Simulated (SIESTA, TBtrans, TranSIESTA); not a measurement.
**Cu chain with an S atom on top of one atom: electron transport**

Aim: the current through Cu chain with an S atom on top of one atom as the bias grows, with the potential solved under bias. The current runs along the third cell vector; the first and last atoms are layers of the leads.

Calculated with SIESTA 5.4.2, TranSIESTA 5.4.2 and TBtrans 5.4.2; PBEsol, numerical atomic orbitals (SZP), PseudoDojo norm-conserving files converted to PSML; Green functions with half-infinite leads, in the first sound run; inputs show where later runs differ.

Most raw output is cut from this account.

In doubt: a PseudoDojo file used here is known to give poor structures and forces, which bears on pressures, cells, forces and phonons.

## 1. The structure

The cell holds 14 atoms: 13 Cu and 1 S. Cell: a = 9.000 Å, b = 9.000 Å, c = 29.900 Å, α = 90.0°, β = 90.0°, γ = 90.0°. Regions: left electrode layer, 4 atoms (4 Cu); scattering region, 6 atoms (5 Cu and 1 S); right electrode layer, 4 atoms (4 Cu). Vacuum lies along a and b. The structure's axis is c.

Coordinates:

```xyz
14
Lattice="9.0000 0.0000 0.0000 0.0000 9.0000 0.0000 0.0000 0.0000 29.9000" Properties=species:S:1:pos:R:3
Cu    4.5000    4.5000    1.1500
Cu    4.5000    4.5000    3.4500
Cu    4.5000    4.5000    5.7500
Cu    4.5000    4.5000    8.0500
Cu    4.5000    4.5000   10.3500
Cu    4.5000    4.5000   12.6500
Cu    4.5000    4.5000   14.9500
S     6.4888    4.5000   14.9500
Cu    4.5000    4.5000   17.2500
Cu    4.5000    4.5000   19.5500
Cu    4.5000    4.5000   21.8500
Cu    4.5000    4.5000   24.1500
Cu    4.5000    4.5000   26.4500
Cu    4.5000    4.5000   28.7500
```

## 2. Bulk run of the lead

The half-infinite leads enter through self-energies, which come from the Hamiltonian of one bulk principal layer. This run also gives the lead's Fermi level, to which the junction is matched.

Contents of ELEC.fdf:

```
SystemLabel ELEC
NumberOfAtoms 4
NumberOfSpecies 2
%block ChemicalSpeciesLabel
  1 29 Cu
  2 16 S
%endblock ChemicalSpeciesLabel
LatticeConstant 1.0 Ang
%block LatticeVectors
  9.000000 0.000000 0.000000
  0.000000 9.000000 0.000000
  0.000000 0.000000 9.200000
%endblock LatticeVectors
AtomicCoordinatesFormat Ang
%block AtomicCoordinatesAndAtomicSpecies
  4.500000 4.500000 1.150000 1
  4.500000 4.500000 3.450000 1
  4.500000 4.500000 5.750000 1
  4.500000 4.500000 8.050000 1
%endblock AtomicCoordinatesAndAtomicSpecies
XC.Functional GGA
XC.Authors PBEsol
PAO.BasisSize SZP
PAO.EnergyShift 0.01 Ry
PAO.SplitNorm 0.15
Mesh.Cutoff 300 Ry
ElectronicTemperature 300 K
Spin non-polarized
MaxSCFIterations 200
SCF.MustConverge true
SCF.DM.Tolerance 0.0001
SCF.H.Tolerance 0.001 eV
SCF.Mixer.Method Pulay
SCF.Mixer.Weight 0.1
SCF.Mixer.History 10
WriteMullikenPop 1
%block kgrid.MonkhorstPack
  1 0 0 0.0
  0 1 0 0.0
  0 0 34 0.0
%endblock kgrid.MonkhorstPack
Diag.ParallelOverK true
TS.HS.Save true
TS.DE.Save true
```

Run with:

```console
$ OMP_NUM_THREADS=1 mpirun -n 2 siesta ELEC.fdf > main.lead.out
```

Wall time 7 s (2 MPI ranks of Arm Neoverse V1, shared host); peak memory 0.42 GiB.

Numbers from this step:

```
free energy                                    : -20599.9690 eV
Fermi energy                                   : -3.013 eV
orbitals                                       : 52
largest coupling past the next principal layer : 0 eV
```

SIESTA lists orbital radii in bohr. The longest on the lead's atoms, 6.25 bohr, is 3.31 Å, so two such orbitals overlap up to 6.62 Å; the nearest atoms of layers two apart are 11.50 Å apart. The projectors of the pseudopotentials let the Hamiltonian reach a little farther than the overlap.

The open system couples each principal layer to its neighbours alone. The stored Hamiltonian has no element past the next layer.

## 3. Self-consistent junction, 0 V

This step: PBEsol, numerical atomic orbitals (SZP), PseudoDojo norm-conserving files converted to PSML; open system by non-equilibrium Green functions (TranSIESTA 5.4.2).

Now the junction itself. A periodic cycle gives a start, then the density is found from Green functions with open boundaries, summed on a complex contour that starts below the deepest valence shell.

Contents of DEV.fdf:

```
SystemLabel DEV
NumberOfAtoms 14
NumberOfSpecies 2
%block ChemicalSpeciesLabel
  1 29 Cu
  2 16 S
%endblock ChemicalSpeciesLabel
LatticeConstant 1.0 Ang
%block LatticeVectors
  9.000000 0.000000 0.000000
  0.000000 9.000000 0.000000
  0.000000 0.000000 29.900000
%endblock LatticeVectors
AtomicCoordinatesFormat Ang
%block AtomicCoordinatesAndAtomicSpecies
  4.500000 4.500000 1.150000 1
  4.500000 4.500000 3.450000 1
  4.500000 4.500000 5.750000 1
  4.500000 4.500000 8.050000 1
  4.500000 4.500000 10.350000 1
  4.500000 4.500000 12.650000 1
  4.500000 4.500000 14.950000 1
  6.488800 4.500000 14.950000 2
  4.500000 4.500000 17.250000 1
  4.500000 4.500000 19.550000 1
  4.500000 4.500000 21.850000 1
  4.500000 4.500000 24.150000 1
  4.500000 4.500000 26.450000 1
  4.500000 4.500000 28.750000 1
%endblock AtomicCoordinatesAndAtomicSpecies
XC.Functional GGA
XC.Authors PBEsol
PAO.BasisSize SZP
PAO.EnergyShift 0.01 Ry
PAO.SplitNorm 0.15
Mesh.Cutoff 300 Ry
ElectronicTemperature 300 K
Spin non-polarized
MaxSCFIterations 200
SCF.MustConverge true
SCF.DM.Tolerance 0.002
SCF.H.Tolerance 0.03 eV
TS.SCF.DM.Tolerance 0.0001
TS.SCF.H.Tolerance 2.205e-04 Ry
SCF.Mixer.Method Pulay
SCF.Mixer.Weight 0.1
SCF.Mixer.History 10
WriteMullikenPop 1
%block kgrid.MonkhorstPack
  1 0 0 0.0
  0 1 0 0.0
  0 0 6 0.0
%endblock kgrid.MonkhorstPack
%block TS.Elecs
  Left
  Right
%endblock TS.Elecs
%block TS.Elec.Left
  HS ELEC.TSHS
  DM-init bulk
  chemical-potential Left
  semi-inf-direction -A3
  electrode-position 1
  bulk true
  Eta 0.0001 eV
  Out-of-core true
  tbt.Out-of-core false
%endblock TS.Elec.Left
%block TS.Elec.Right
  HS ELEC.TSHS
  DM-init bulk
  chemical-potential Right
  semi-inf-direction +A3
  electrode-position end -1
  bulk true
  Eta 0.0001 eV
  Out-of-core true
  tbt.Out-of-core false
%endblock TS.Elec.Right
%block TS.ChemPots
  Left
  Right
%endblock TS.ChemPots
%block TS.ChemPot.Left
  mu V/2
  contour.eq
    begin
      C-Left
      T-Left
    end
%endblock TS.ChemPot.Left
%block TS.Contour.C-Left
  part circle
  from -130.0 eV + V/2 to -10 kT + V/2
  points 40
  method g-legendre
%endblock TS.Contour.C-Left
%block TS.Contour.T-Left
  part tail
  from prev to inf
  points 10
  method g-fermi
%endblock TS.Contour.T-Left
%block TS.ChemPot.Right
  mu -V/2
  contour.eq
    begin
      C-Right
      T-Right
    end
%endblock TS.ChemPot.Right
%block TS.Contour.C-Right
  part circle
  from -130.0 eV - V/2 to -10 kT - V/2
  points 40
  method g-legendre
%endblock TS.Contour.C-Right
%block TS.Contour.T-Right
  part tail
  from prev to inf
  points 10
  method g-fermi
%endblock TS.Contour.T-Right
TS.Elecs.Neglect.Principal true
TS.Contours.Eq.Pole 2.5 eV
%block TS.Contours.nEq
  neq
%endblock TS.Contours.nEq
%block TS.Contour.nEq.neq
  part line
  from -|V|/2 - 5 kT to |V|/2 + 5 kT
  delta 0.02 eV
  method mid-rule
%endblock TS.Contour.nEq.neq
SaveElectrostaticPotential true
DM.UseSaveDM true
SolutionMethod transiesta
TS.Voltage 0 eV
TS.SCF.dQ.Converge false
TS.Contours.nEq.Eta 0.005 eV
```

Run with:

```console
$ OMP_NUM_THREADS=1 mpirun -n 2 siesta DEV.fdf > main.scf0.out
```

The job ended after 43 s (2 MPI ranks; peak memory 0.68 GiB).

This step gave:

```
orbitals                         : 178
excess charge of the open region : 0.0251 e
```

The open region is not held to a fixed charge; it ends 0.025 electron over neutrality, which is small.

## 4. T(E) at 0 V

This step: PBEsol, numerical atomic orbitals (SZP), PseudoDojo norm-conserving files converted to PSML; open system by non-equilibrium Green functions (TBtrans 5.4.2).

T(E) comes from the Green function of the saved Hamiltonian with both leads attached, energy by energy.

Contents of TBT.fdf:

```
TS.Voltage 0 eV
%block TBT.k
  1 0 0 0.0
  0 1 0 0.0
  0 0 1 0.0
%endblock TBT.k
%block TBT.Contour.line
  from -2.0125 eV to 2.0125 eV
  delta 0.025 eV
  method mid-rule
%endblock TBT.Contour.line
TBT.T.Bulk true
TBT.DOS.Gf true
TBT.T.Eig 3
TBT.Elecs.Eta 0.0001 eV
TBT.DOS.A true
TBT.Current.Orb true
%include DEV.fdf
```

Run with:

```console
$ OMP_NUM_THREADS=1 mpirun -n 2 tbtrans TBT.fdf > main.tbt0.out
```

The job ended after 2.2 s (2 MPI ranks; peak memory 0.18 GiB).

Numbers from this step:

- transmission at the Fermi level: 0.01325
- open channels of the lead: 0.9995
- conductance: 0.1048 G₀
- thermopower: 179.4 μV/K

One spin. Transmission against energy, zero at the Fermi level:

```
energy (eV)  transmission
     -2.000         0.985
     -1.900         0.954
     -1.800         0.445
     -1.700         0.927
     -1.600          1.18
     -1.500          2.03
     -1.400          2.45
     -1.300          2.14
     -1.200          1.48
     -1.100          1.67
     -1.000          1.73
     -0.900          1.68
     -0.800          1.77
     -0.775          1.80
     -0.700          1.13
     -0.600          2.14
     -0.500          1.41
     -0.400          1.44
     -0.300          1.07
     -0.200         0.699
     -0.100         0.543
      0.000        0.0133
      0.100        0.0276
      0.200        0.0283
      0.300        0.0268
      0.400        0.0272
      0.500        0.0325
      0.600        0.0469
      0.700        0.0796
      0.800         0.148
      0.900         0.278
      1.000         0.481
      1.100         0.715
      1.200         0.894
      1.300         0.980
      1.400         1.000
      1.500         0.989
      1.600         0.968
      1.700         0.946
      1.800         0.927
      1.900         0.912
      2.000         0.900
```

Mulliken DOS an atom, one spin over height of the atomic layer and energy from the Fermi level.

Ten even steps from '0' (0.1 states/eV) to '9' (7.8 states/eV), each cell a mean:
```
00000
00000
00000
00000
00000
00000
00000
00000
00000
00000
00000
41014
91119
32123
28082
12021
02020
12121
22022
32023
00100
00000
```
Columns: height of the atomic layer (Å) from 10.3 to 19.6; rows upwards: energy from the Fermi level (eV) from -2 to 2.

One spin. Open channels of the lead against energy, zero at the Fermi level:

```
energy (eV)  open channels of the lead
     -2.000                      1.000
     -1.900                      1.000
     -1.800                      1.000
     -1.700                      1.000
     -1.600                       2.97
     -1.500                       2.99
     -1.400                       3.00
     -1.300                       3.00
     -1.200                       3.00
     -1.100                       3.00
     -1.000                       3.00
     -0.900                       3.00
     -0.800                       4.99
     -0.700                       4.00
     -0.600                       4.00
     -0.500                       5.98
     -0.400                       5.98
     -0.300                       5.98
     -0.200                       4.00
     -0.100                       3.99
      0.000                      1.000
      0.100                      1.000
      0.200                      1.000
      0.300                      1.000
      0.400                      1.000
      0.500                      1.000
      0.600                      1.000
      0.700                      1.000
      0.800                      1.000
      0.900                      1.000
      1.000                      1.000
      1.100                      1.000
      1.200                      1.000
      1.300                      1.000
      1.400                      1.000
      1.500                      1.000
      1.600                      1.000
      1.700                      1.000
      1.800                      1.000
      1.900                      1.000
      2.000                      1.000
```

Table of eigenchannel transmission by energy, zero at the Fermi level:

```
energy (eV)  channel 1  channel 2  channel 3
     -2.000      0.985    2.1e-11    3.6e-13
     -1.800      0.445     1.1e-9    1.4e-11
     -1.600      0.999      0.177    0.00521
     -1.400      0.999      0.913      0.535
     -1.200      0.919      0.551    0.00546
     -1.000      0.729      0.716      0.289
     -0.800      0.747      0.642      0.230
     -0.600      0.993      0.588      0.363
     -0.400      0.973      0.224      0.128
     -0.200      0.248      0.214      0.123
      0.000     0.0133     2.5e-7     1.2e-7
      0.200     0.0283    2.4e-10    2.3e-10
      0.400     0.0272    2.0e-10    2.1e-11
      0.600     0.0469    1.9e-10    3.1e-12
      0.800      0.148    1.6e-10    5.8e-13
      1.000      0.481    1.3e-10    1.6e-13
      1.200      0.894    1.1e-10    7.4e-14
      1.400      1.000    1.0e-10    8.2e-14
      1.600      0.968    9.2e-11    1.3e-13
      1.800      0.927    8.6e-11    2.8e-13
      2.000      0.900    8.2e-11    8.7e-13
```

The conductance is 0.105 G0. That is a thermal mean; T at the Fermi level itself gives 0.0133 G0. By hand: With G0 = 2e²/h = 77.48 µS, G = 0.105 × 77.48 µS = 8.12 µS, a resistance of 123 kΩ.

## 5. The open system under bias, bias -0.3 V

This step: PBEsol, numerical atomic orbitals (SZP), PseudoDojo norm-conserving files converted to PSML; open system by non-equilibrium Green functions (TranSIESTA 5.4.2).

The lower lead's level is set to -0.15 eV and the upper one's to +0.15 eV. The run starts from the density of the voltage before, since a large jump in bias often fails to converge.

DEV.fdf: that of step 3 with these lines changed.

```diff
@@ -38,3 +38,3 @@
 Spin non-polarized
-MaxSCFIterations 200
+MaxSCFIterations 120
 SCF.MustConverge true
@@ -43,6 +43,6 @@
 TS.SCF.DM.Tolerance 0.0001
-TS.SCF.H.Tolerance 2.205e-04 Ry
+TS.SCF.H.Tolerance 3.675e-04 Ry
 SCF.Mixer.Method Pulay
 SCF.Mixer.Weight 0.1
-SCF.Mixer.History 10
+SCF.Mixer.History 4
 WriteMullikenPop 1
@@ -137,3 +137,3 @@
 SolutionMethod transiesta
-TS.Voltage 0 eV
+TS.Voltage -0.3 eV
 TS.SCF.dQ.Converge false
```

Run with:

```console
$ OMP_NUM_THREADS=1 mpirun -n 2 siesta DEV.fdf > main.scf-0.3.out
```

Wall time 43 s (2 MPI ranks); peak memory 0.7 GiB.

Numbers from this step:

```
excess charge of the open region : 0.0259 e
```

Electrostatic, mean over the points within 1.5 Å of the atoms' projections. Table of potential energy less that at 0 V, bias -0.3 V by z:

z (Å), potential energy less that at 0 V, bias -0.3 V (eV) and a bar from the least value:
```
        0     -0.150 
        1     -0.147 
        2     -0.143 #
        3     -0.140 #
        4     -0.137 #
        5     -0.134 ##
        6     -0.131 ##
        7     -0.130 ##
        8     -0.130 ##
        9     -0.128 ##
       10     -0.128 ##
       11     -0.138 #
       12     -0.115 ###
       13     -0.065 #########
       14     -0.024 #############
       15     -0.011 ##############
       16      0.016 #################
       17      0.062 #####################
       18      0.127 ############################
       19      0.148 ##############################
       20      0.126 ############################
       21      0.134 #############################
       22      0.139 #############################
       23      0.136 #############################
       24      0.135 #############################
       25      0.137 #############################
       26      0.139 #############################
       27      0.142 #############################
       28      0.145 ##############################
       29      0.148 ##############################
```

The open region is not held to a fixed charge; it ends 0.026 electron over neutrality, which is small.

## 6. Transmission and current under bias, bias -0.3 V

This step: PBEsol, numerical atomic orbitals (SZP), PseudoDojo norm-conserving files converted to PSML; open system by non-equilibrium Green functions (TBtrans 5.4.2).

The transmission is formed anew from the Hamiltonian under bias, and the current is its integral weighted by the difference of the leads' Fermi functions.

TBT.fdf: that of step 4 with these lines changed.

```diff
@@ -1,2 +1,2 @@
-TS.Voltage 0 eV
+TS.Voltage -0.3 eV
 %block TBT.k
```

Run with:

```console
$ OMP_NUM_THREADS=1 mpirun -n 2 tbtrans TBT.fdf > main.tbt-0.3.out
```

Run time: 2.3 s. Hardware: 2 MPI ranks; peak memory 0.19 GiB.

Numbers from this step:

- transmission at the Fermi level: 0.1062
- current: -2.55e-6 A, both spins

One spin; bias -0.3 V. Transmission against energy, zero at the mean Fermi level:

```
energy (eV)  transmission
     -2.000         0.984
     -1.900         0.939
     -1.800         0.667
     -1.700         0.954
     -1.600         0.953
     -1.500         0.865
     -1.400          1.94
     -1.350          2.08
     -1.300          1.95
     -1.200          1.50
     -1.100          1.76
     -1.025          1.80
     -1.000          1.80
     -0.900          1.70
     -0.800          1.47
     -0.700          1.53
     -0.600          1.44
     -0.525          1.75
     -0.500          1.73
     -0.400          1.39
     -0.375          1.59
     -0.300          1.08
     -0.200         0.694
     -0.100        0.0889
      0.000         0.106
      0.100        0.0264
      0.200        0.0201
      0.300        0.0228
      0.400        0.0250
      0.500        0.0314
      0.600        0.0469
      0.700        0.0812
      0.800         0.152
      0.900         0.286
      1.000         0.492
      1.100         0.725
      1.200         0.898
      1.300         0.981
      1.400         0.999
      1.500         0.988
      1.600         0.967
      1.700         0.946
      1.800         0.927
      1.900         0.912
      2.000         0.899
```

The current is -2.55 μA for both spins, so I/V is 0.110 G0. TBtrans prints one spin, half of that.

## 7. Self-consistent junction under bias, bias -0.6 V

This step: PBEsol, numerical atomic orbitals (SZP), PseudoDojo norm-conserving files converted to PSML; open system by non-equilibrium Green functions (TranSIESTA 5.4.2).

The bias moves on to -0.6 V from the last converged density.

DEV.fdf: that of step 5 with these lines changed.

```diff
@@ -137,3 +137,3 @@
 SolutionMethod transiesta
-TS.Voltage -0.3 eV
+TS.Voltage -0.6 eV
 TS.SCF.dQ.Converge false
```

Run with:

```console
$ OMP_NUM_THREADS=1 mpirun -n 2 siesta DEV.fdf > main.scf-0.6.out
```

Wall time 26 s (2 MPI ranks); peak memory 0.69 GiB.

Electrostatic, mean over the points within 1.5 Å of the atoms' projections. Potential energy less that at 0 V, bias -0.6 V against z:

```
z (Å)  potential energy less that at 0 V, bias -0.6 V (eV)
    0                                               -0.300
    1                                               -0.294
    2                                               -0.287
    3                                               -0.280
    4                                               -0.274
    5                                               -0.268
    6                                               -0.263
    7                                               -0.260
    8                                               -0.260
    9                                               -0.255
   10                                               -0.253
   11                                               -0.280
   12                                               -0.221
   13                                              -0.0985
   14                                              -0.0186
   15                                               0.0278
   16                                               0.0564
   17                                                0.131
   18                                                0.253
   19                                                0.290
   20                                                0.254
   21                                                0.269
   22                                                0.279
   23                                                0.272
   24                                                0.271
   25                                                0.274
   26                                                0.279
   27                                                0.284
   28                                                0.290
   29                                                0.296
```

The open region is not held to a fixed charge; it ends 0.027 electron over neutrality, which is small.

[end of part 1 of 2]

[Logs are printed without paths, hosts, clocks, repeated set-up lines and the standing remarks that a program may print on its own settings, such as how far it seeks lower states.]

[Hosts, paths, dates, database ids (printed as entryN), source tags and the programs' standing remarks are cut or masked in the printed files.]
